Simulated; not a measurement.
**Surface bands of Pt(110), 9 layers, H below**

Which states of Pt(110), 9 layers, H below live at the surface?

Calculated with an electronic-structure code; plane-wave DFT, PBE, built-in PAW, in the first sound run; inputs show where later runs differ.

## (1) The starting structure

The cell holds 10 atoms: 9 Pt and 1 H. Its edges and angles: a = 3.920 Å, b = 2.772 Å, c = 29.987 Å, α = 90.0°, β = 90.0°, γ = 90.0°. Vacuum lies along c.

## (2) Relaxation

The structure is relaxed first, because levels and dipoles at a surface follow the positions of the outer atoms.

input.yaml reads:

```yaml
crystal:
  lattice:
    - [3.92, 0.0, 0.0]
    - [0.0, 2.7718585823, 0.0]
    - [0.0, 0.0, 29.987434329]
  atoms:
    - { symbol: Pt, position: [0.0, 0.0, 0.3301382803] }
    - { symbol: Pt, position: [0.5, 0.5, 0.3763552816] }
    - { symbol: Pt, position: [0.0, 0.0, 0.4225722829] }
    - { symbol: Pt, position: [0.5, 0.5, 0.4687892842] }
    - { symbol: Pt, position: [0.0, 0.0, 0.5150062855] }
    - { symbol: Pt, position: [0.5, 0.5, 0.5612232868] }
    - { symbol: Pt, position: [0.0, 0.0, 0.6074402881] }
    - { symbol: Pt, position: [0.5, 0.5, 0.6536572893] }
    - { symbol: Pt, position: [0.0, 0.0, 0.6998742906] }
    - { symbol: H, position: [0.5, 0.5, 0.3001257094] }
kpoints:
  mp_grid: { grid: [10, 14, 1] }
hamiltonian:
  xc: pbe
scf:
  occupations: { method: fermi_dirac, width: 0.1 }
  convergence: { dr2_threshold: 1.0e-08 }
efield:
  axis: 3
  dipole_correction: true
  ramp_position: 0.97
  ramp_width: 0.06
relax:
  f_tol: 0.01
  max_steps: 60
  constraints: [{ sites: [2, 3, 4, 5] }]
output:
  write_potential: true
  write_density: true
  volumetric_format: npy
```

The run is started by

```sh
$ dft run input.yaml --threads 4 --pin off --max-ram 6144MiB --backend cpu --events-out ev --progress --plain --runs-dir out
```

Numbers of over 12 decimals in the logs are rounded to 6 here.

The log of the run:

```text
Engine: dft, aarch64-unknown-linux-gnu
Pseudopotentials: kind: paw
Pseudopotential: Pt, paw, valence charge 18, recommended cutoff 420 eV (normal), Pt.paw
Pseudopotential: H, paw, valence charge 1, recommended cutoff 420 eV (normal), H.paw
Functional definition: PBE
  parameter kappa = 0.804
  parameter beta = 0.066725
  exchange = pbe_x(kappa = kappa, mu = beta*pi^2/3)
  correlation = pbe_c(beta = beta)
Crystal: 10 atoms, lattice volume = 325.834 Å³
Basis set: ecut = 420 eV, 6373 PW (Γ), exchange–correlation on 54×40×432 points (8 copies of the dense FFT grid, shifted against one another)
Bands: 98, of which v1, the nominal top of the filled ones, is band 82 counted from 1 (81 counted from 0)
Symmetry: 4 space group operations
Space group: Pmm2 (ITA 25), of the structure as read, at distance tolerance 6.9e-5 Å
k-points: 48 of 140
Non-local potential: Pt, projectors of the file, l = 0: 3, l = 1: 2, l = 2: 2, l = 3: 1
Non-local potential: H, projectors of the file, l = 0: 2, l = 1: 1
PAW form: soft (Blöchl's): semilocal exchange-correlation on the pseudo side does not see the compensation charge
PAW one-centre angular grid: Pt, 590 points (default); XC on 64 Gauss nodes
PAW one-centre angular grid: H, 110 points (default); XC on 64 Gauss nodes
Initial density: superposition of atomic densities (neutral atoms: chi_scale 0, normalization atom), corrected by the library's trained network
Initial wavefunctions: pseudopotential atomic-orbital guess
Functional: x = pbe(κ = 0.804, μ = 0.219515), c = pbe(β = 0.066725)
SCF iter   1: F=—  HF=-112719.931779 eV  |F-HF|=—  |Δ(HF+E_count)|=         —  Δρ=1.56e-2  dr2=1.23e1  ethr=1.77e-3  p=-0.014 e·Å  D=-7.72e-3 V/Å  ΔV_dip=0.23 eV  dr2_dipole=2.53e-1  V_vac-E_F(+/−)=4.89/4.66 eV  ⟨swp⟩=7.7  Hψ=19720  notcnv=0  defer=106
efield: sawtooth ramp at fractional position 0.9700 (set: `efield.ramp_position`, or a place that a band, a saddle search or an elastic batch's reference lends), width 0.0600; the density the first Hamiltonian is built on has a dipole p = -0.014 e·Å; the dipole correction subtracts the counter field D = -7.72e-3 V/Å, which shifts the + side's vacuum level by +0.23 eV against the − side's; the planar-averaged density in the ramp window peaks in size at 1.4e-5 e/Å³
preconditioner: auto → LDOS  [metal: Δε(μ)=0.001 eV  Ē_g=7.325 eV  σ=0.100 eV  W_gap=0.00  n_scr=74 (ndim 8)  ℏωp=19.6 eV  f_vac=0.523  D(μ)=15.46/eV (n_scr^D=142)  β→1.0]
SCF iter   2: F=—  HF=-112719.754616 eV  |F-HF|=—  |Δ(HF+E_count)|=   1.77e-1  Δρ=4.79e-3  dr2=3.14e-1  ethr=1.77e-3  p=0.005 e·Å  D=2.61e-3 V/Å  ΔV_dip=-0.08 eV  dr2_dipole=8.78e-3  V_vac-E_F(+/−)=5.17/5.25 eV  ⟨swp⟩=2.3  Hψ=5656  notcnv=0  defer=206
SCF iter   3: F=—  HF=-112719.755842 eV  |F-HF|=—  |Δ(HF+E_count)|=   1.23e-3  Δρ=2.38e-3  dr2=6.75e-2  ethr=1.93e-4  p=0.003 e·Å  D=1.67e-3 V/Å  ΔV_dip=-0.05 eV  dr2_dipole=8.70e-4  V_vac-E_F(+/−)=5.19/5.24 eV  ⟨swp⟩=2.0  Hψ=6552  notcnv=0  defer=211
SCF iter   4: F=—  HF=-112719.747897 eV  |F-HF|=—  |Δ(HF+E_count)|=   7.95e-3  Δρ=7.59e-4  dr2=4.68e-3  ethr=4.14e-5  p=0.005 e·Å  D=2.77e-3 V/Å  ΔV_dip=-0.08 eV  dr2_dipole=9.29e-4  V_vac-E_F(+/−)=5.24/5.32 eV  ⟨swp⟩=2.0  Hψ=6750  notcnv=0  defer=211
SCF iter   5: F=—  HF=-112719.747472 eV  |F-HF|=—  |Δ(HF+E_count)|=   4.25e-4  Δρ=3.47e-4  dr2=1.44e-3  ethr=2.87e-6  p=0.004 e·Å  D=2.45e-3 V/Å  ΔV_dip=-0.07 eV  dr2_dipole=1.70e-4  V_vac-E_F(+/−)=5.25/5.32 eV  ⟨swp⟩=2.8  Hψ=7709  notcnv=0  defer=209
SCF iter   6: F=—  HF=-112719.747380 eV  |F-HF|=—  |Δ(HF+E_count)|=   9.19e-5  Δρ=1.98e-4  dr2=3.67e-4  ethr=8.82e-7  p=0.004 e·Å  D=2.32e-3 V/Å  ΔV_dip=-0.07 eV  dr2_dipole=3.91e-8  V_vac-E_F(+/−)=5.26/5.33 eV  ⟨swp⟩=1.5  Hψ=4829  notcnv=0  defer=209
SCF iter   7: F=—  HF=-112719.747376 eV  |F-HF|=—  |Δ(HF+E_count)|=   3.97e-6  Δρ=7.42e-5  dr2=4.49e-5  ethr=2.25e-7  p=0.004 e·Å  D=2.20e-3 V/Å  ΔV_dip=-0.07 eV  dr2_dipole=5.10e-7  V_vac-E_F(+/−)=5.26/5.33 eV  ⟨swp⟩=2.1  Hψ=6088  notcnv=0  defer=209
SCF iter   8: F=—  HF=-112719.747390 eV  |F-HF|=—  |Δ(HF+E_count)|=   1.44e-5  Δρ=2.06e-5  dr2=4.90e-6  ethr=2.76e-8  p=0.004 e·Å  D=2.15e-3 V/Å  ΔV_dip=-0.06 eV  dr2_dipole=4.42e-9  V_vac-E_F(+/−)=5.26/5.33 eV  ⟨swp⟩=2.1  Hψ=6246  notcnv=0  defer=205
SCF iter   9: F=—  HF=-112719.747842 eV  |F-HF|=—  |Δ(HF+E_count)|=   4.52e-4  Δρ=8.87e-6  dr2=7.08e-7  ethr=3.01e-9  p=0.004 e·Å  D=2.14e-3 V/Å  ΔV_dip=-0.06 eV  dr2_dipole=1.72e-9  V_vac-E_F(+/−)=5.26/5.33 eV  ⟨swp⟩=2.1  Hψ=6978  notcnv=0  defer=197
SCF iter  10: F=—  HF=-112719.747842 eV  |F-HF|=—  |Δ(HF+E_count)|=   6.15e-8  Δρ=4.64e-6  dr2=2.45e-7  ethr=4.34e-10  p=0.004 e·Å  D=2.14e-3 V/Å  ΔV_dip=-0.06 eV  dr2_dipole=8.39e-10  V_vac-E_F(+/−)=5.26/5.33 eV  ⟨swp⟩=2.1  Hψ=6725  notcnv=0  defer=197
SCF iter  11: F=—  HF=-112719.747842 eV  |F-HF|=—  |Δ(HF+E_count)|=   4.86e-8  Δρ=1.87e-6  dr2=4.54e-8  ethr=1.50e-10  p=0.004 e·Å  D=2.14e-3 V/Å  ΔV_dip=-0.06 eV  dr2_dipole=6.73e-10  V_vac-E_F(+/−)=5.26/5.33 eV  ⟨swp⟩=1.8  Hψ=5556  notcnv=0  defer=197
SCF iter  12: F=-112719.747842 eV  HF=-112719.747842 eV  |F-HF|=5.57e-9  |Δ(HF+E_count)|=   6.71e-9  Δρ=5.89e-7  dr2=2.71e-9  ethr=6.13e-12  p=0.004 e·Å  D=2.14e-3 V/Å  ΔV_dip=-0.06 eV  dr2_dipole=2.57e-11  V_vac-E_F(+/−)=5.26/5.33 eV  ⟨swp⟩=9.5  Hψ=30916  notcnv=0
SCF 1 converged in 12 iterations: F = -112719.747842 eV  dr2 = 2.71e-9
  greatest PAW one-centre occupation: 1.000 electrons in one spin orbital (limit 2), on the Pt atom at site 6 (counted from 0), in its partial waves of l = 0
relax step   1: F+E_penalty+E_count = -112719.74784196 eV  Δ(F+E_penalty+E_count) = +0.000e0 eV  max|allowed force component| = 1.406e0 eV/Å  Δτ_max = 0.0000 Å  (12 SCF iters, accepted)
Initial density: handed on by an earlier stage of this run
Initial wavefunctions: those handed on with the density
iter 1 solved again at ethr=1.34e-3 eV; its pass at ethr=3.10e-3 eV (dr2=2.19e0 eV) is discarded
SCF iter   1: F=—  HF=-112720.350033 eV  |F-HF|=—  |Δ(HF+E_count)|=         —  Δρ=9.85e-3  dr2=2.30e0  ethr=1.34e-3  p=0.004 e·Å  D=2.14e-3 V/Å  ΔV_dip=-0.06 eV  dr2_dipole=1.17e0  V_vac-E_F(+/−)=5.28/5.34 eV  ⟨swp⟩=1.0  Hψ=16384  notcnv=0  defer=185
[...]
SCF iter  10: F=—  HF=-112720.595050 eV  |F-HF|=—  |Δ(HF+E_count)|=   6.16e-8  Δρ=1.22e-6  dr2=1.28e-8  ethr=6.13e-12  p=-0.007 e·Å  D=-4.14e-3 V/Å  ΔV_dip=0.12 eV  dr2_dipole=3.15e-11  V_vac-E_F(+/−)=5.28/5.16 eV  ⟨swp⟩=10.0  Hψ=32946  notcnv=0
SCF iter  11: F=-112720.595050 eV  HF=-112720.595050 eV  |F-HF|=4.03e-9  |Δ(HF+E_count)|=   2.05e-8  Δρ=6.01e-7  dr2=3.06e-9  ethr=6.13e-12  p=-0.007 e·Å  D=-4.14e-3 V/Å  ΔV_dip=0.12 eV  dr2_dipole=2.21e-10  V_vac-E_F(+/−)=5.28/5.16 eV  ⟨swp⟩=9.0  Hψ=28692  notcnv=0
SCF 3 converged in 11 iterations: F = -112720.595050 eV  dr2 = 3.06e-9
relax step   3: F+E_penalty+E_count = -112720.59504981 eV  Δ(F+E_penalty+E_count) = -2.813e-1 eV  max|allowed force component| = 5.170e-1 eV/Å  Δτ_max = 0.1920 Å  (11 SCF iters, accepted)
[...]
relax step   4: F+E_penalty+E_count = -112720.61093249 eV  Δ(F+E_penalty+E_count) = -1.588e-2 eV  max|allowed force component| = 3.600e-1 eV/Å  Δτ_max = 0.2000 Å  (11 SCF iters, accepted)
[...]
relax step   5: F+E_penalty+E_count = -112720.63140284 eV  Δ(F+E_penalty+E_count) = -2.047e-2 eV  max|allowed force component| = 2.288e-2 eV/Å  Δτ_max = 0.0706 Å  (11 SCF iters, accepted)
SCF iter   1: F=—  HF=-112720.631049 eV  |F-HF|=—  |Δ(HF+E_count)|=         —  Δρ=2.96e-4  dr2=7.75e-4  ethr=3.97e-6  p=-0.012 e·Å  D=-6.66e-3 V/Å  ΔV_dip=0.20 eV  dr2_dipole=3.38e-4  V_vac-E_F(+/−)=5.30/5.10 eV  ⟨swp⟩=2.1  Hψ=8445  notcnv=0  defer=214
efield: sawtooth ramp at fractional position 0.9700 (set: `efield.ramp_position`, or a place that a band, a saddle search or an elastic batch's reference lends), width 0.0600; the density the first Hamiltonian is built on has a dipole p = -0.012 e·Å; the dipole correction subtracts the counter field D = -6.66e-3 V/Å, which shifts the + side's vacuum level by +0.20 eV against the − side's; the planar-averaged density in the ramp window peaks in size at 4.2e-6 e/Å³
preconditioner: auto → LDOS  [metal: Δε(μ)=0.009 eV  Ē_g=7.526 eV  σ=0.100 eV  W_gap=0.02  n_scr=74 (ndim 8)  ℏωp=19.6 eV  f_vac=0.527  D(μ)=15.43/eV (n_scr^D=142)  β→1.0]
SCF iter   2: F=—  HF=-112720.631039 eV  |F-HF|=—  |Δ(HF+E_count)|=   9.93e-6  Δρ=9.72e-5  dr2=6.64e-5  ethr=4.75e-7  p=-0.012 e·Å  D=-6.58e-3 V/Å  ΔV_dip=0.20 eV  dr2_dipole=4.37e-6  V_vac-E_F(+/−)=5.30/5.10 eV  ⟨swp⟩=2.0  Hψ=7218  notcnv=0  defer=214
SCF iter   3: F=—  HF=-112720.631043 eV  |F-HF|=—  |Δ(HF+E_count)|=   4.11e-6  Δρ=7.94e-5  dr2=4.84e-5  ethr=4.07e-8  p=-0.012 e·Å  D=-6.50e-3 V/Å  ΔV_dip=0.19 eV  dr2_dipole=1.72e-6  V_vac-E_F(+/−)=5.30/5.11 eV  ⟨swp⟩=2.9  Hψ=9609  notcnv=0  defer=214
SCF iter   4: F=—  HF=-112720.631013 eV  |F-HF|=—  |Δ(HF+E_count)|=   3.03e-5  Δρ=1.87e-5  dr2=3.02e-6  ethr=2.97e-8  p=-0.012 e·Å  D=-6.56e-3 V/Å  ΔV_dip=0.20 eV  dr2_dipole=5.59e-8  V_vac-E_F(+/−)=5.30/5.10 eV  ⟨swp⟩=2.1  Hψ=7991  notcnv=0  defer=214
SCF iter   5: F=—  HF=-112720.631482 eV  |F-HF|=—  |Δ(HF+E_count)|=   4.69e-4  Δρ=1.12e-5  dr2=9.18e-7  ethr=1.85e-9  p=-0.012 e·Å  D=-6.56e-3 V/Å  ΔV_dip=0.20 eV  dr2_dipole=2.53e-9  V_vac-E_F(+/−)=5.30/5.10 eV  ⟨swp⟩=2.1  Hψ=6456  notcnv=0  defer=214
SCF iter   6: F=—  HF=-112720.631482 eV  |F-HF|=—  |Δ(HF+E_count)|=   2.15e-7  Δρ=3.35e-6  dr2=1.08e-7  ethr=5.63e-10  p=-0.012 e·Å  D=-6.57e-3 V/Å  ΔV_dip=0.20 eV  dr2_dipole=5.68e-9  V_vac-E_F(+/−)=5.30/5.10 eV  ⟨swp⟩=1.9  Hψ=6175  notcnv=0  defer=214
SCF iter   7: F=-112720.631482 eV  HF=-112720.631482 eV  |F-HF|=2.05e-8  |Δ(HF+E_count)|=   2.25e-8  Δρ=9.46e-7  dr2=6.25e-9  ethr=6.13e-12  p=-0.012 e·Å  D=-6.57e-3 V/Å  ΔV_dip=0.20 eV  dr2_dipole=4.01e-11  V_vac-E_F(+/−)=5.30/5.10 eV  ⟨swp⟩=8.4  Hψ=34305  notcnv=0
SCF 6 converged in 7 iterations: F = -112720.631482 eV  dr2 = 6.25e-9
relax step   6: F+E_penalty+E_count = -112720.63148246 eV  Δ(F+E_penalty+E_count) = -7.962e-5 eV  max|allowed force component| = 7.120e-4 eV/Å  Δτ_max = 0.0047 Å  (7 SCF iters, accepted)
NSCF: frozen V_eff on 48 k-points
the band table was solved once a step of the walk had ended and its energy, with any forces and stress, was formed, with the checks that follow a solve (24406 applications of the Hamiltonian). They found nothing against the state; the energy, forces and stress were not computed again (output.eigenvalues in the input reference)
WARN: The output density's exchange-correlation potential varies sharply where the density is thin. Do not read a vacuum level from v_tot or v_xc, or from such a field of the output density. On a cell that repeats whose density bears no net charge and no dipole along the vacuum's axis use v_es (v_loc + v_h of the components); under efield.dipole_correction with no amplitude use v_es + v_field, which holds any externa [...]
SCF converged after 7 iterations
Free energy (F): -112720.631482 eV
Harris-Foulkes:  -112720.631482 eV  (|F-HF|=2.05e-8)
Internal energy: -112720.136150 eV  (E = F + TS)
E sigma→0 (E₀):  -112720.383816 eV
Entropy (-TS):   -0.495333 eV (-49.533 meV/atom)
Fermi energy:    6.758429 eV
Dipole field:    D = -0.006573 V/Å  (p = -0.011836 e·Å, saw-weighted, corrected)
Work function:   Φ+ = 5.3009 eV   Φ− = 5.1038 eV
Levels:          The Fermi level and band energies are counted from a zero that moves with the ramp; work functions are not
--- Per-component energies (eV) ---
  E_band       = -3809.238520
  E_kinetic    = 5750.181853
  E_local      = -379753.416531  (includes V_loc(G=0)·N_el)
  E_nonlocal   = 1802.194458
  E_hartree    = 186861.009346
  E_xc         = -2361.894235
  E_vxc        = -2732.790948  (∫ρ·V_xc dr)
  E_paw        = -85087.200397  (= ΣΔE_a)
  E_vpaw       = -2597.853925  (= ΣTr[D̂ρ^β])
  E_aug_tail   = 0.000758  (compensation charges beyond the density's cutoff)
  E_efield     = 0.000039  (sawtooth field / dipole correction)
  E_vefield    = 0.445575  (∫n·V_field dr)
  E_ewald      = 160068.988559
  E_smearing   = -0.495333  (= −TS)
  E_closure    = -0.000000  (closes the sum)
  Σ components = -112720.631482   (vs F -112720.631482, Δ=0.00e0)
--- Forces (eV/Å), atoms counted from 1 ---
  atom   1  Pt     0.00000000     0.00000000    -0.00010033
  atom   2  Pt     0.00000000     0.00000000    -0.00017589
  atom   3  Pt     0.00000000     0.00000000    -0.22087666
  atom   4  Pt     0.00000000     0.00000000    -0.52824742
  atom   5  Pt     0.00000000     0.00000000     0.20706964
  atom   6  Pt     0.00000000     0.00000000     0.54249419
  atom   7  Pt     0.00000000     0.00000000     0.00021556
  atom   8  Pt     0.00000000     0.00000000     0.00013625
  atom   9  Pt     0.00000000     0.00000000     0.00016329
  atom  10  H      0.00000000     0.00000000    -0.00071203
  max |Σ_I F_I| component: 3.34e-5 eV/Å
--- Band table (eV; the first three rows and the last of 48) ---
  k-point 0: bands = [... 78 lower, 6.1837, 6.3158, 6.6327, 6.6473, 6.6890, 6.9357, 7.0323, 7.2175, ... 12 higher]
  k-point 1: bands = [... 78 lower, 6.2497, 6.2509, 6.4041, 6.5313, 6.7347, 6.9132, 7.0022, 7.1780, ... 12 higher]
  k-point 2: bands = [... 78 lower, 6.1198, 6.1699, 6.3113, 6.4733, 6.6295, 7.0839, 7.1692, 7.2183, ... 12 higher]
  k-point 47: bands = [... 78 lower, 6.8910, 6.9239, 7.0994, 7.3025, 7.4548, 9.1888, 9.3066, 9.5363, ... 12 higher]
--- Relaxed structure (6 steps of the walk, 6 accepted, 0 SCFs on fresh bases) ---
  F+E_penalty+E_count = -112720.63148246 eV   max|allowed force component| = 7.120e-4 eV/Å
  atoms:
    - { symbol: Pt, position: [0.0, 0.0, 0.327379] }
    - { symbol: Pt, position: [0.5, 0.5, 0.371892] }
    - { symbol: Pt, position: [0.0, 0.0, 0.422572] }
    - { symbol: Pt, position: [0.5, 0.5, 0.468789] }
    - { symbol: Pt, position: [0.0, 0.0, 0.5150062855] }
    - { symbol: Pt, position: [0.5, 0.5, 0.561223] }
    - { symbol: Pt, position: [0.0, 0.0, 0.608783] }
    - { symbol: Pt, position: [0.5, 0.5, 0.659366] }
    - { symbol: Pt, position: [0.0, 0.0, 0.700712] }
    - { symbol: H, position: [0.5, 0.5, 0.317196] }
```

Run time: 4.1 min. Hardware: 4 threads of Arm Neoverse V2, shared host; peak memory 1.6 GiB.

Step by step:

```csv
step,energy less that of the first step (eV),largest force component (eV/Å)
1,0.0000,1.4059
2,-0.5659,1.4085
3,-0.8472,0.5170
4,-0.8631,0.3600
5,-0.8836,0.0229
6,-0.8836,0.0007
```

The run keeps the 4 symmetry operations that it works with, so distortions that break them were not tested.

The atoms that moved most (Å):

```csv
atom,dx,dy,dz,length
H10,0.000,0.000,0.512,0.512
Pt8,0.000,0.000,0.171,0.171
Pt2,0.000,0.000,-0.134,0.134
Pt1,0.000,0.000,-0.083,0.083
Pt7,0.000,0.000,0.040,0.040
Pt9,0.000,0.000,0.025,0.025
```

Numbers from this step:

```
energy at zero smearing        : -112720.3838 eV
work function, upper face      : 5.301 eV
work function, lower face      : 5.104 eV
dipole along the normal        : -0.01184 e·Å
step between the vacuum levels : 0.1971 eV
```

The relaxation took 6 steps and lowered the energy by 0.88 eV; the largest force on the free atoms ends at 7.1e-4 eV/Å.

The work function of the upper face is 5.30 eV.

(Continued in part 2 of 3.)

[Logs are printed without paths, hosts, clocks, repeated set-up lines and the standing remarks that a program may print on its own settings, such as how far it seeks lower states.]

[Hosts, paths, dates, database ids (printed as entryN), source tags and the programs' standing remarks are cut or masked in the printed files.]

[Maps of the electrostatic potential energy from the program leave out the sawtooth potential of an applied field or a dipole correction, so their vacuum need not be flat; planar profiles and work functions include it.]
